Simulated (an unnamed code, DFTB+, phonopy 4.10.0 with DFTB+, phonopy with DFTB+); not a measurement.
# BeC2 (I4/mmm): cheap methods against DFT phonons, part 4 of 4

Aim: how near do cheap force models come to DFT for the phonons of BeC2 (I4/mmm)?

unnamed code; DFT PBE, scalar-relativistic, plane waves, PAW (first level; the others are named where they enter).

So far. Step 10 (Side by side: unnamed-code PBE and DFTB+ GFN1-xTB): The largest difference on the solved modes is 361.6 cm⁻¹, 18 % of the first level's highest frequency, between 106 and 255i cm⁻¹ as paired by rank.

The structure was built from a prototype and need not be the compound's stable phase.

### 13. From forces to phonons, DFTB+ GFN1-xTB (own cell) (continued)

Level of this step: GFN1-xTB tight binding, periodic (phonopy 4.10.0 with DFTB+).

The phonon density of states has structure finer than the step of the table below, so its rows give means over 50 cm⁻¹, whole bins alone (the curve runs from -10 to 2263 cm⁻¹). Peaks (cm⁻¹: height): Be 461.8: 0.0123, 1105.1: 0.00696; C 204.4: 0.0243, 333.1: 0.0262, 2177.3: 0.0231.

Phonopy on the run's constants, 17x17x17 mesh, Gaussian sigma 16.2 cm-1. The phonon density of states by wavenumber; means over each step; values in 1/cm⁻¹/cell:

```tsv
wavenumber (cm⁻¹)	Be	C
50	1.2e-4	3.4e-4
100	8.8e-4	0.00206
150	0.00259	0.00880
200	0.00241	0.0214
250	0.00298	0.0131
300	0.00345	0.0155
350	0.00435	0.0168
400	0.00998	0.00818
450	0.0115	0.00259
500	0.00470	0.00149
550	3.5e-4	0.00193
600	1.4e-4	0.00304
650	1.6e-5	0.00123
700	0	5.5e-6
750	0	0
800	0	0
850	0	0
900	5.8e-7	0
950	4.8e-4	1.6e-5
1000	0.00431	3.0e-4
1050	0.00436	8.7e-4
1100	0.00591	0.00190
1150	0.00137	4.8e-4
1200	3.5e-6	6.4e-7
1250	0	0
1300	0	0
1350	0	0
1400	0	0
1450	0	0
1500	0	0
1550	0	0
1600	0	0
1650	0	0
1700	0	0
1750	0	0
1800	0	0
1850	0	0
1900	0	0
1950	0	0
2000	0	0
2050	0	0
2100	0	2.9e-5
2150	4.2e-5	0.00737
2200	9.1e-5	0.0123
```

Harmonic thermodynamic functions per atom, summed over the density of states scaled to three modes an atom; melting is ignored. Thermodynamic functions:

```tsv
T (K)	F_vib (meV/atom)	S (J/mol-atom/K)	C_V (J/mol-atom/K)
0	113.1	0	0
50	113.1	0.334	1.132
100	112.4	2.43	5.651
200	106.6	8.832	12.82
300	94.32	14.76	16.28
400	76.37	19.73	18.22
500	53.68	23.95	19.5
600	26.93	27.59	20.44
700	-3.36	30.8	21.17
800	-36.79	33.66	21.75
900	-73.05	36.25	22.22
1000	-111.9	38.62	22.6
```

The top of the spectrum, reached at another wavevector, goes from 2043 cm⁻¹ in the first level to 2188 cm⁻¹, in a cell 51.7 % larger. The imaginary modes of the first level are gone.

### 14. Side by side: unnamed-code PBE and DFTB+ GFN1-xTB (own cell)

Modes are paired by rank here, not by symmetry.

Numbers from this step:

- root-mean-square difference: 222.3 cm⁻¹
- largest difference: 619.5 cm⁻¹

The 12 of 51 modes that differ most. Frequencies side by side:

```tsv
q (reciprocal lattice)	mode	unnamed-code PBE (cm⁻¹)	DFTB+ GFN1-xTB (own cell) (cm⁻¹)
0 0 0	1	-317.5	302
0 0 0	2	-317.5	302
0 0 0.3333	1	-332.1	162.5
0 0 0.3333	2	-164.4	181.3
0 0 0.3333	4	113.4	327.9
0 0.3333 0	1	-236	134.8
0 0.3333 0.3333	1	-264.8	202.2
0 0.3333 0.3333	2	-188.3	224.1
0.3333 0.3333 -0.3333	1	-268.8	121.3
0.3333 0.3333 -0.3333	2	-268.8	121.3
0.3333 -0.3333 0.3333	1	-216.6	137
0.3333 -0.3333 0.3333	2	-118.7	219.1
```

Differences on the mesh leave out the acoustic modes at Γ and count each listed wavevector once.

The largest difference on the solved modes is 619.5 cm⁻¹, 30 % of the first level's highest frequency, between 318i and 302 cm⁻¹ as paired by rank.

### 15. Relaxing the cell, DFTB+ GFN2-xTB

A level has its own equilibrium cell, which is sought here; levels that aren't relaxed below take the first one's cell. Extended tight binding keeps a minimal basis and fitted matrix elements, to save cost against DFT; its parameters were fitted to molecules.

This step: GFN2-xTB tight binding, periodic (DFTB+ 25.1).

relax.py

```python
import os
import numpy as np
from ase.io import read, write
from ase.units import Rydberg
from ase.calculators.dftb import Dftb
from ase.constraints import FixSymmetry
from ase.optimize import BFGS
from ase.filters import FrechetCellFilter

def calculator(label):
    return Dftb(label=label, directory=label, kpts={'size': (8, 8, 8), 'gamma': True}, Hamiltonian_='xTB', Hamiltonian_Method='GFN2-xTB', Hamiltonian_SCCTolerance=1e-8, Hamiltonian_MaxSCCIterations=200, Hamiltonian_Filling='Fermi { Temperature [K] = 300 }', Hamiltonian_Mixer='Broyden { MixingParameter = 0.1 }')

atoms = read('POSCAR')
atoms.set_constraint(FixSymmetry(atoms))
atoms.calc = calculator('relax')
opt = BFGS(FrechetCellFilter(atoms), trajectory='relax.traj')
if not opt.run(fmax=0.002, steps=60):
    raise RuntimeError('relaxation not converged')
print('cell', atoms.cell.cellpar().round(4), 'volume per atom', round(atoms.get_volume() / len(atoms), 4))
atoms.set_constraint()
if not os.environ.get('OMPI_COMM_WORLD_RANK', '0').strip('0'):
    write('POSCAR_relaxed', atoms, format='vasp', direct=True, parallel=False)
```

POSCAR

```
Be C 
 1.0000000000000000
    -1.9491028413886977    1.9491028413886977    2.3109644898461097
     1.9491028413886977   -1.9491028413886977    2.3109644898461097
     1.9491028413886977    1.9491028413886977   -2.3109644898461097
 Be  C  
   1   2
Direct
  0.0000000000000000  0.0000000000000000  0.0000000000000000
  0.6347028379255272  0.6347028379255271  0.0000000000000000
  0.3652971620744725  0.3652971620744725 -0.0000000000000000
```

Launch:

```
> OMP_NUM_THREADS=2 python relax.py
```

Output:

```text

```

The run was cut off at its time limit.

The time allotted to this level ran out, so this level gives no phonons.

### 16. All levels side by side

Results are set side by side.

The reference's highest value is that of its solved modes. Ladder, by row:

```tsv
level	volume (Å³/atom)	highest (cm⁻¹)	mean of the real modes (cm⁻¹)	deepest imaginary point, path included (cm⁻¹; 0: none)	zero-point energy (eV/cell)	CPU time (s)
unnamed-code PBE	11.71	2043	654.2	-350.6	–	281.4
DFTB+ GFN1-xTB	11.71	2106	680	-421.9	–	–
DFTB+ GFN1-xTB (own cell)	17.75	2188	608.1	0	0.3393	–
```

The highest mode spans 2043.2 to 2187.5 cm⁻¹ over the rows.

### 17. What came out

- space group after relaxation: I4/mmm
- volume per atom: 11.7 Å³
- gap on the k-mesh: 2.88 eV
- highest optical zone-centre mode (no LO-TO term) (first level): 2005 cm⁻¹
- lowest mode on the q mesh (acoustic ones at the zone centre apart) (first level): -332.1 cm⁻¹
- highest frequency, unnamed-code PBE: 2043 cm⁻¹
- highest frequency, DFTB+ GFN1-xTB: 2106 cm⁻¹
- highest frequency, DFTB+ GFN1-xTB (own cell): 2188 cm⁻¹

In words: In the first level's cell, DFTB+ GFN1-xTB misses unnamed-code PBE by 6.0 % of its highest frequency (root mean square). Each in its own relaxed cell, DFTB+ GFN1-xTB misses unnamed-code PBE by 11 % of its highest frequency (root mean square). With unnamed-code PBE, BeC2 is unstable, with a mode at 332i cm⁻¹, and its spectrum reaches 2043 cm⁻¹. Imaginary modes count as negative numbers here; near zero a small change of the force constants moves a frequency far, so these shares overstate differences in soft modes and another measure could rank the levels otherwise. Where modes are paired by rank, a crossing of modes can hide larger changes than these shares show. No phonons were obtained from DFTB+ GFN2-xTB. On stability, DFTB+ GFN1-xTB (own cell) disagrees with the reference. No LO-TO term was added to the displaced-cell results, so polar modes near Γ lack their splitting. Fitted and semiempirical models are trusted only near the systems that they were fitted to. These are harmonic frequencies at zero temperature: anharmonic shifts and linewidths and thermal expansion are left out. The structure is a hypothetical one, built on a prototype.

[Host names and launcher messages were left out of these logs when they were recorded.]

[Logs are printed without paths, hosts, clocks, repeated set-up lines and the standing remarks that a program may print on its own settings, such as how far it seeks lower states.]

[Hosts, paths, dates, database ids (printed as entryN), source tags and the programs' standing remarks are cut or masked in the printed files.]
